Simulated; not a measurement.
## Ionisation potential and electron affinity of Si5H4C5 (hydrogen-terminated (110) film, 5 layers)

Aim: where the band edges of Si5H4C5 (hydrogen-terminated (110) film, 5 layers) lie below the vacuum, level by level.

Program: an electronic-structure code. Level of theory: density functionals and G0W0, plane waves, PAW, Coulomb interaction cut off across the vacuum. Results are calculated unless marked as measured.

### Step 1. Starting point

The cell holds 14 atoms: 5 Si, 5 C and 4 H. Its edges and angles: a = 3.083 Å, b = 4.360 Å, c = 40.300 Å, α = 90.0°, β = 90.0°, γ = 90.0°. It derives from SiC. Vacuum lies along c.

The structure was relaxed with LDA (ions only). The runs that relaxed it are not among those shown. The Coulomb interaction is cut off across the vacuum.

### Step 2. LDA, 6×4×1 mesh

The cheap functional maps the bands first; the places of the edges decide which points the dearer methods must see.

This step: DFT, LDA, plane waves, PAW; PAW set soft_1.

The input, input.yaml:

```yaml
crystal:
  lattice:
    - [3.082985566, 0.0, 0.0]
    - [0.0, 4.36, 0.0]
    - [0.0, 0.0, 40.3]
  atoms:
    - { symbol: Si, position: [1.0, 0.0036995783, 0.4246430221] }
    - { symbol: C, position: [1.0, 0.7498185438, 0.4621094715] }
    - { symbol: Si, position: [0.5, 0.5021716496, 0.4621514782] }
    - { symbol: C, position: [0.5, 0.2439109964, 0.4250771362] }
    - { symbol: Si, position: [0.0, 0.0017700295, 0.5] }
    - { symbol: C, position: [1.0, 0.7498185438, 0.5378905285] }
    - { symbol: Si, position: [0.5, 0.5021716496, 0.5378485218] }
    - { symbol: C, position: [0.5, 0.2505035906, 0.5] }
    - { symbol: Si, position: [1.0, 0.0036995783, 0.5753569779] }
    - { symbol: C, position: [0.5, 0.2439109964, 0.5749228638] }
    - { symbol: H, position: [1.0, 0.8081939934, 0.3937910554] }
    - { symbol: H, position: [0.5, 0.3881005136, 0.4024334518] }
    - { symbol: H, position: [1.0, 0.8081939934, 0.6062089446] }
    - { symbol: H, position: [0.5, 0.3881005136, 0.5975665482] }
  periodic: [true, true, false]
kpoints:
  mp_grid: { grid: [6, 4, 1] }
  band_path:
    path: [[0, 0, 0], [0.5, 0, 0], [0.5, 0.5, 0], [0, 0.5, 0], [0, 0, 0]]
    npoints: 10
hamiltonian:
  xc: lda
  pseudopotentials: { kind: paw, paw: { folder: soft_1 }, xc_functional: pbe }
scf:
  occupations: { method: fermi_dirac, width: 0.02 }
  n_extra_bands: 8
output:
  eigenvalues: true
  write_density: true
  write_potential: true
  elf: true
  volumetric_format: npy
```

Run with:

```bash
> dft run input.yaml --threads 3 --pin off --max-ram 92160MiB --backend cuda --events-out ev --progress --plain --runs-dir out --devices 1 --max-vram 13GiB
```

Numbers of over 12 decimals in the logs are rounded to 6 here.

Output:

```text
scf.n_extra_bands = 8 over 22 filled bands (N_el = 44.0): the run solves 30 bands
GPUs: using 1 of 1 available (devices: 1).
Engine: dft, x86_64-unknown-linux-gnu
Pseudopotentials: kind: paw
Pseudopotential: Si, paw, valence charge 4, recommended cutoff 420 eV (normal), soft_1/Si.paw
Pseudopotential: C, paw, valence charge 4, recommended cutoff 420 eV (normal), soft_1/C.paw
Pseudopotential: H, paw, valence charge 1, recommended cutoff 420 eV (normal), soft_1/H.paw
Functional definition: SPW92
  exchange = slater_x
  correlation = pw_c
device memory: the entry about to start is reckoned to put 3.6 GiB on a device that reports 48.5 GiB free (of which the cap on the GPU budget leaves the run 13.0 GiB)
GPU FFT provider: cuFFT
GPU libraries: cuBLAS 13.8.2, cuFFT 12.4.0, cuSOLVER 12.3.4
Crystal: 14 atoms, lattice volume = 541.705 Å³
Basis set: ecut = 420 eV, 10551 PW (Γ)
Bands: 30, of which v1, the nominal top of the filled ones, is band 22 counted from 1 (21 counted from 0)
Symmetry: 4 space group operations
Space group: Pmm2 (ITA 25), of the structure as read, at distance tolerance 8.2e-5 Å
k-points: 12 of 24 (time reversal used)
Non-local potential: Si, projectors of the file, l = 0: 2, l = 1: 2, l = 2: 1
Non-local potential: C, projectors of the file, l = 0: 2, l = 1: 2, l = 2: 1
Non-local potential: H, projectors of the file, l = 0: 2, l = 1: 1
PAW form: soft (Blöchl's): semilocal exchange-correlation on the pseudo side does not see the compensation charge
PAW frozen core: Si, regenerated for the run's functional, and the local potential with it (the file was generated under x = pbe(κ = 0.804, μ = 0.219515), c = pbe(β = 0.066725))
PAW frozen core: C, regenerated for the run's functional, and the local potential with it (the file was generated under x = pbe(κ = 0.804, μ = 0.219515), c = pbe(β = 0.066725))
PAW one-centre angular grid: Si, 110 points (default); XC on 64 Gauss nodes
PAW one-centre angular grid: C, 110 points (default); XC on 64 Gauss nodes
PAW one-centre angular grid: H, 110 points (default); XC on 64 Gauss nodes
Initial density: superposition of atomic densities (neutral atoms: chi_scale 0, normalization atom)
Initial wavefunctions: pseudopotential atomic-orbital guess
GPU buffer pool allocated for 194400 grid points (all kernels)
GPU transforms: local potential and band sums: pruned to the plane-wave sphere, on 24×30×270
Functional: x = slater, c = lda
SCF iter   1: F=—  HF=-4334.441297 eV  |F-HF|=—  |Δ(HF+E_count)|=         —  Δρ=7.09e-2  dr2=3.43e1  ethr=3.10e-3  ⟨swp⟩=16.9  Hψ=3509  notcnv=0
preconditioner: auto → Resta (q_TF=auto, 1.795 Å⁻¹)  ε∞=1.7  [insulator: Δε(μ)=3.998 eV  Ē_g=12.333 eV  σ=0.020 eV  W_gap=1.00  n_scr=48 (ndim 8)  ℏωp=10.6 eV  f_vac=0.712  D(μ)=0.00/eV (n_scr^D=0)  ε∞_Penn≈1.7  vacuum switching on, ρ_ref=1.1e-2 e/Å³]
SCF iter   2: F=—  HF=-4323.800618 eV  |F-HF|=—  |Δ(HF+E_count)|=    1.06e1  Δρ=2.30e-2  dr2=1.81e0  ethr=3.10e-3  ⟨swp⟩=6.8  Hψ=1365  notcnv=0  defer=36
SCF iter   3: F=—  HF=-4323.314280 eV  |F-HF|=—  |Δ(HF+E_count)|=   4.86e-1  Δρ=9.78e-3  dr2=3.84e-1  ethr=3.10e-3  ⟨swp⟩=3.9  Hψ=828  notcnv=0  defer=36
SCF iter   4: F=—  HF=-4323.267801 eV  |F-HF|=—  |Δ(HF+E_count)|=   4.65e-2  Δρ=4.33e-3  dr2=2.60e-1  ethr=8.73e-4  ⟨swp⟩=6.8  Hψ=887  notcnv=0  defer=45
SCF iter   5: F=—  HF=-4323.206841 eV  |F-HF|=—  |Δ(HF+E_count)|=   6.10e-2  Δρ=1.01e-3  dr2=1.53e-2  ethr=5.90e-4  ⟨swp⟩=4.8  Hψ=710  notcnv=0  defer=39
SCF iter   6: F=—  HF=-4323.207161 eV  |F-HF|=—  |Δ(HF+E_count)|=   3.20e-4  Δρ=3.46e-4  dr2=5.83e-4  ethr=3.49e-5  ⟨swp⟩=5.5  Hψ=1041  notcnv=0  defer=40
SCF iter   7: F=—  HF=-4323.207055 eV  |F-HF|=—  |Δ(HF+E_count)|=   1.05e-4  Δρ=1.16e-4  dr2=1.06e-4  ethr=1.32e-6  ⟨swp⟩=4.2  Hψ=1137  notcnv=0  defer=36
SCF iter   8: F=—  HF=-4323.207061 eV  |F-HF|=—  |Δ(HF+E_count)|=   5.65e-6  Δρ=2.82e-5  dr2=4.69e-6  ethr=2.41e-7  ⟨swp⟩=2.9  Hψ=811  notcnv=0  defer=36
SCF iter   9: F=—  HF=-4323.207039 eV  |F-HF|=—  |Δ(HF+E_count)|=   2.22e-5  Δρ=6.34e-6  dr2=2.63e-7  ethr=1.07e-8  ⟨swp⟩=3.0  Hψ=739  notcnv=0  defer=36
SCF iter  10: F=-4323.207039 eV  HF=-4323.207039 eV  |F-HF|=3.89e-9  |Δ(HF+E_count)|=   4.90e-8  Δρ=1.57e-6  dr2=1.52e-8  ethr=2.27e-10  ⟨swp⟩=28.2  Hψ=3079  notcnv=0
SCF 1 converged in 10 iterations: F = -4323.207039 eV  dr2 = 1.52e-8
[...]
device memory: the entry about to start is reckoned to put 4.2 GiB on a device that reports 58.0 GiB free (of which the cap on the GPU budget leaves the run 13.0 GiB)
NSCF: frozen V_eff on 41 k-points
WARN: The output density's exchange-correlation potential varies sharply where the density is thin. Do not read a vacuum level from v_tot or v_xc, or from such a field of the output density. On a cell that repeats whose density bears no net charge and no dipole along the vacuum's axis use v_es (v_loc + v_h of the components); under efield.dipole_correction with no amplitude use v_es + v_field, which holds any externa [...]
SCF converged after 10 iterations
Free energy (F): -4323.207039 eV
Harris-Foulkes:  -4323.207039 eV  (|F-HF|=3.89e-9)
Internal energy: -4323.207039 eV  (E = F + TS)
E sigma→0 (E₀):  -4323.207039 eV
Fermi energy:    -4.330781 eV
--- Per-component energies (eV) ---
  E_band       = -485.449273
  E_kinetic    = 719.417008
  E_local      = -95302.972825  (includes V_loc(G=0)·N_el)
  E_nonlocal   = 239.819220
  E_hartree    = 47251.016555
  E_xc         = -557.651809
  E_vxc        = -586.866423  (∫ρ·V_xc dr)
  E_paw        = -2890.614650  (= ΣΔE_a)
  E_vpaw       = -56.869314  (= ΣTr[D̂ρ^β])
  E_aug_tail   = -0.003722  (compensation charges beyond the density's cutoff)
  E_ewald      = 46217.047367
  E_core_change = 0.735816  (= ΣΔE_core)
  E_smearing   = -0.000000  (= −TS)
  E_closure    = 0.000000  (closes the sum)
  Σ components = -4323.207039   (vs F -4323.207039, Δ=0.00e0)
--- Band table (eV; the first three rows and the last of 12) ---
  k-point 0: bands = [... 18 lower, -5.8747, -5.7843, -5.6722, -5.3389, -3.1859, -1.6698 (-1.6698°), -1.2721 (-1.2721°), -0.8132 (-0.8133°), ... 4 higher]
  k-point 1: bands = [... 18 lower, -6.0553, -5.9615, -5.9567, -5.9347, -2.5458, -1.1787 (-1.1787°), -0.8457 (-0.8457°), -0.4645 (-0.4645°), ... 4 higher]
  k-point 2: bands = [... 18 lower, -6.5740, -6.5656, -6.3543, -6.3312, -1.0627, -0.6925, -0.4578, -0.1477, ... 4 higher]
  k-point 11: bands = [... 18 lower, -7.1649, -6.8662, -6.7613, -6.7611, -0.4015, -0.2483, -0.1159, 0.2289, ... 4 higher]
  ° read free of the cell's end (the report's vacuum.weakly_bound_levels)
  °? not known for the slab's own: over its row's bound_up_to_ev there, or no deeper under its free states than its continued_xc_part_ev in size
```

The job ended after 12 s (1 × NVIDIA H100 80GB HBM3 (shared by 6 runs) with 3 threads of AMD EPYC 7R13 (Zen 3), shared host; peak memory 1.1 GiB; 12 s of CPU time).

In the SCF lines HF is the Harris–Foulkes energy and dr2 the Hartree energy of the density residual, in eV; the loop may stop once dr2 is under the threshold and the program's other checks hold. Hψ counts applications of the Hamiltonian.

This step gave:

* filled bands: 22
* gap: 2.016 eV
* valence top at: Γ
* conduction bottom at: X
* least direct gap: 2.153 eV
* cell height: 40.3 Å
* thickness between outer atoms: 8.560 Å
* ionisation potential (top face): 5.339 eV
* electron affinity (top face): 3.323 eV

The gap is indirect, with the least direct gap 0.14 eV higher.

The planar mean of the electrostatic potential energy oscillates, so the rows of the table below give means over windows of 1.49 Å about each position, cut where the curve ends. Its maxima inside the range that stand out by 2 % of the span (Å: eV): -2.2: -8.58, -0.7: -8.31, 0.7: -8.31, 2.2: -8.58. Its minima: -3.0: -14.2, -1.5: -14.5, 0.0: -14.5, 1.5: -14.5, 3.0: -14.2.

Planar mean of the electrostatic potential energy against height above the sheet's middle; means over each step:

```
height above the sheet's middle (Å)  planar mean of the electrostatic potential energy (eV)
                              -7.47                                                 -5.2e-4
                              -5.98                                                 -0.0463
                              -4.49                                                   -2.69
                              -3.00                                                   -11.5
                              -1.51                                                   -11.9
                              -0.02                                                   -11.9
                               1.47                                                   -11.9
                               2.96                                                   -11.5
                               4.45                                                   -2.87
                               5.94                                                 -0.0529
                               7.43                                                 -5.9e-4
```

### Step 3. HSE06, 6×4×1 mesh

HSE06 mixes in a quarter of exact exchange at short range. Exchange couples all pairs of k points, which makes a full band path dear, so levels are read on the mesh and at chosen points.

This step: DFT, HSE06, plane waves, PAW; PAW set soft_1.

Changes to input.yaml since step 2:

```diff
@@ -24,9 +24,9 @@
   band_path:
-    path: [[0, 0, 0], [0.5, 0, 0], [0.5, 0.5, 0], [0, 0.5, 0], [0, 0, 0]]
-    npoints: 10
+    path: [[0.0, 0.0, 0.0], [0.5, 0.0, 0.0], [0.5, 0.5, 0.0], [0.0, 0.5, 0.0]]
+    npoints: 1
 hamiltonian:
-  xc: lda
-  pseudopotentials: { kind: paw, paw: { folder: soft_1 }, xc_functional: pbe }
+  xc: hse06
+  pseudopotentials: { kind: paw, paw: { folder: soft_1 } }
 scf:
-  occupations: { method: fermi_dirac, width: 0.02 }
+  occupations: { method: fixed }
   n_extra_bands: 8
@@ -34,5 +34 @@
   eigenvalues: true
-  write_density: true
-  write_potential: true
-  elf: true
-  volumetric_format: npy
```

Output:

```text
[...]
GPUs: using 1 of 1 available (devices: 1).
[...]
davidson cushion auto → on  (no smearing: the cushion is to keep the highest requested band from converging to the state above it; pin scf.eigensolver.cushion to override)
[...]
GPU FFT provider: cuFFT
GPU libraries: cuBLAS 13.8.2, cuFFT 12.4.0, cuSOLVER 12.3.4
Crystal: 14 atoms, lattice volume = 541.705 Å³
Basis set: ecut = 420 eV, 10551 PW (Γ)
Bands: 30, of which v1, the nominal top of the filled ones, is band 22 counted from 1 (21 counted from 0)
[... 1 set-up line left out ...]
[...]
k-points: 12 of 24 (time reversal used)
[...]
GPU buffer pool allocated for 194400 grid points (all kernels)
[...]
iter 1 solved again at ethr=7.86e-2 eV; its pass at ethr=1.00e-1 eV (dr2=3.46e1 eV) is discarded
[...]
NSCF: frozen V_eff on 4 k-points
hybrid SCF converged: 2 outer / 9 inner (+8 warm-up), last move |dexx| = 1.98e-7 eV, tail = 1.99e-7 eV
Stability not checked: this state was not tested for a lower state beside it, because the functional holds exact exchange (a hybrid, or Hartree-Fock), whose exchange loop this test does not read (fock_operator; see scf.lower_state_search)
Free energy (F): -4502.682242 eV
Frozen-core exchange: fock
[...]
Internal energy: -4502.682242 eV  (E = F + TS)
E sigma→0 (E₀):  -4502.682242 eV
Fermi energy:    -5.784779 eV
[...]
--- Band table (eV; the first three rows and the last of 12) ---
  k-point 0: bands = [... 18 lower, -6.3612, -6.3303, -6.1486, -5.7848, -2.6304, -1.0328, -0.7670, -0.4215, ... 4 higher]
  k-point 1: bands = [... 18 lower, -6.5736, -6.5025, -6.4600, -6.4280, -1.9397, -0.5273, -0.3161, 0.0337, ... 4 higher]
  k-point 2: bands = [... 18 lower, -7.1584, -7.1217, -6.8975, -6.8950, -0.3353, 0.0270, 0.2840, 0.6025, ... 4 higher]
  k-point 11: bands = [... 18 lower, -7.8004, -7.4399, -7.4086, -7.3261, 0.3653, 0.5638, 0.6544, 1.1072, ... 4 higher]
  the weakly bound empty levels are not read free of the cell's end (exact_exchange)
```

Wall time 53 s (1 × NVIDIA H100 80GB HBM3 (shared by 6 runs) with 3 threads); peak memory 1.9 GiB.

This step gave:

```
gap                             : 3.034 eV
valence top at                  : Γ
conduction bottom at            : X
least direct gap                : 3.154 eV
cell height                     : 40.3 Å
thickness between outer atoms   : 8.560 Å
ionisation potential (top face) : 5.785 eV
electron affinity (top face)    : 2.751 eV
exact-exchange fraction         : 0.25
```

The gap stands +1.02 eV against LDA.

### Step 4. G0W0@LDA, 344 bands, 6×4×1 mesh

Now the one-shot GW correction: screening in the RPA, then the self-energy of the levels asked for. This step takes PAW set soft_1 files.

This step: G0W0 on LDA, plane waves, PAW; PAW set soft_1.

Changes to input.yaml since step 3:

```diff
@@ -23,12 +23,12 @@
   mp_grid: { grid: [6, 4, 1] }
-  band_path:
-    path: [[0.0, 0.0, 0.0], [0.5, 0.0, 0.0], [0.5, 0.5, 0.0], [0.0, 0.5, 0.0]]
-    npoints: 1
 hamiltonian:
-  xc: hse06
-  pseudopotentials: { kind: paw, paw: { folder: soft_1 } }
+  xc: lda
+  pseudopotentials: { kind: paw, paw: { folder: soft_1 }, xc_functional: pbe }
 scf:
   occupations: { method: fixed }
-  n_extra_bands: 8
-output:
-  eigenvalues: true
+gw:
+  n_empty_bands: 322
+  ecut_chi: 41
+  qp_bands: [v4, c4]
+  qp_kpoints: band_edges
+  screening: { model: contour_deformation }
```

Output:

```text
GPUs: using 1 of 1 available (devices: 1).
[...]
GPU FFT provider: cuFFT
GPU libraries: cuBLAS 13.8.2, cuFFT 12.4.0, cuSOLVER 12.3.4
Crystal: 14 atoms, lattice volume = 541.705 Å³
Basis set: ecut = 420 eV, 10551 PW (Γ)
Bands: 36, of which v1, the nominal top of the filled ones, is band 22 counted from 1 (21 counted from 0)
[... 1 set-up line left out ...]
[...]
k-points: 12 of 24 (time reversal used)
[...]
0    26     -0.8132    -2.8671    -2.2610    -5.8874  0.8720    -0.0488    -0.0539  root
[...]
11    23     -0.4015    -6.6008    -3.7040   -11.7543  0.8122     1.0719     1.0480  root
    11    24     -0.2482    -5.5453    -3.6827   -10.5846  0.8187     1.1291     1.1084  root
    11    25     -0.1158    -6.8747    -3.8887   -12.2235  0.8108     1.3685     1.3443  root
    11    26      0.2290    -5.9902    -3.7969   -11.2712  0.8111     1.7417     1.7131  root
[key lines of the parts left out:]
SCF converged after 10 iterations
Free energy (F): -4323.207039 eV
Fermi energy:    -5.338808 eV
```

Run time: 56 s. Hardware: 1 × NVIDIA H100 80GB HBM3 (shared by 6 runs) with 3 threads; peak memory 2.1 GiB.

This step gave:

```
bands summed                                 : 344
plane waves in the screening matrix          : 333
G0W0 gap on the mesh                         : 3.084 eV
k of the valence top                         : 0, 0, 0
k of the conduction bottom                   : -0.5, 0, 0
starting gap on the mesh                     : 2.016 eV
least direct G0W0 gap on the computed points : 3.220 eV
```

The gap on the mesh goes from 2.02 eV to 3.08 eV, a correction of +1.07 eV. Between the two edge states, bare exchange in place of the xc potential would open the gap by 6.99 eV, and correlation takes back 5.93 eV.

### Step 5. G0W0@LDA, 820 bands, 6×4×1 mesh

Another rung: the empty bands reach about as high as the screening cutoff, so the two stay in balance.

Changes to input.yaml since step 4:

```diff
@@ -28,5 +28,6 @@
   occupations: { method: fixed }
+  convergence: { dr2_threshold: 1.0e-10 }
 gw:
-  n_empty_bands: 322
-  ecut_chi: 41
+  n_empty_bands: 798
+  ecut_chi: 75.0
   qp_bands: [v4, c4]
```

Output:

```text
GPUs: using 1 of 1 available (devices: 1).
[...]
GPU FFT provider: cuFFT
GPU libraries: cuBLAS 13.8.2, cuFFT 12.4.0, cuSOLVER 12.3.4
Crystal: 14 atoms, lattice volume = 541.705 Å³
Basis set: ecut = 420 eV, 10551 PW (Γ)
Bands: 36, of which v1, the nominal top of the filled ones, is band 22 counted from 1 (21 counted from 0)
[... 1 set-up line left out ...]
[...]
k-points: 12 of 24 (time reversal used)
[...]
0    26     -0.8131    -2.8671    -2.3538    -5.8874  0.8710    -0.1428    -0.1467  root
[...]
11    23     -0.4014    -6.6008    -3.9864   -11.7543  0.8078     0.7808     0.7658  root
    11    24     -0.2481    -5.5453    -3.9070   -10.5846  0.8154     0.8980     0.8842  root
    11    25     -0.1157    -6.8747    -4.1871   -12.2234  0.8061     1.0608     1.0459  root
    11    26      0.2291    -5.9901    -4.0409   -11.2711  0.8075     1.4881     1.4691  root
[key lines of the parts left out:]
SCF converged after 13 iterations
Free energy (F): -4323.207039 eV
Fermi energy:    -5.338703 eV
```

Wall time 2.1 min (1 × NVIDIA H100 80GB HBM3 (shared by 6 runs) with 3 threads); peak memory 4 GiB; 3.6 min of CPU time.

Numbers from this step:

* bands summed: 820
* plane waves in the screening matrix: 803
* G0W0 gap on the mesh: 3.327 eV
* k of the valence top: 0, 0, 0
* k of the conduction bottom: -0.5, 0, 0
* starting gap on the mesh: 2.016 eV
* least direct G0W0 gap on the computed points: 3.452 eV

Against the run with 6×4×1 mesh, 322 empty bands, screening to 41 eV, PAW set soft_1 files, the gap moves by +0.24 eV.

### Step 6. Edges on one scale

Energies in eV below the vacuum level of the top face. Times are wall times on 1 × NVIDIA H100 80GB HBM3 (shared by 6 runs) with 3 threads of AMD EPYC 7R13 (Zen 3), shared host, good to a factor of about two.

```csv
level,mesh,ionisation potential,electron affinity,difference,time
LDA,6×4×1,5.34,3.32,2.02,12 s
HSE06,6×4×1,5.78,2.75,3.03,53 s
"G0W0@LDA, 344 bands",6×4×1,5.29,2.20,3.08,56 s
"G0W0@LDA, 820 bands",6×4×1,5.72,2.39,3.33,2.1 min
```

### Step 7. What came out

```json
{"LDA": "IP 5.34 eV, EA 3.32 eV", "HSE06": "IP 5.78 eV, EA 2.75 eV", "G0W0@LDA, 820 bands (short of the band limit)": "IP 5.72 eV, EA 2.39 eV", "estimated G0W0 limit": "IP 6.03 eV, EA 2.53 eV", "known limits": "not at the basis limit; coarse mesh for a sheet"}
```

**Reading.** From 344 to 820 bands the ionisation potential grows by +0.43 eV while the gap changes by +0.24 eV. A line in one over the bands estimates limits of 6.03 eV and 2.53 eV. Against LDA, G0W0 at that limit moves the valence edge by −0.69 eV and the conduction edge by +0.79 eV. Absolute G0W0 levels, the valence edge above all, usually converge more slowly with bands than the gap, and all values hold for this one mesh. In a film the band edges may be surface states, so its gap need not approach the bulk's. At these cutoffs the gaps of films stand short of the band limit, often by tenths of an eV, while the trend with thickness is less touched. The mesh in the plane is coarse for a sheet; gap and any exciton binding can still move on denser ones.

[Paths, hosts, dates, memory and timing lines, banners, echoed tables and standing remarks are left out of the program output.]

[Logs are printed without paths, hosts, clocks, repeated set-up lines and the standing remarks that a program may print on its own settings, such as how far it seeks lower states.]

[Runs of the session that timed out or met a known fault of the program may be left out.]

[Cells called generated may have been cut or substituted from an entry of the Crystallography Open Database or the Materials Project.]

[Hosts, paths, dates, database ids (printed as entryN), source tags and the programs' standing remarks are cut or masked in the printed files.]
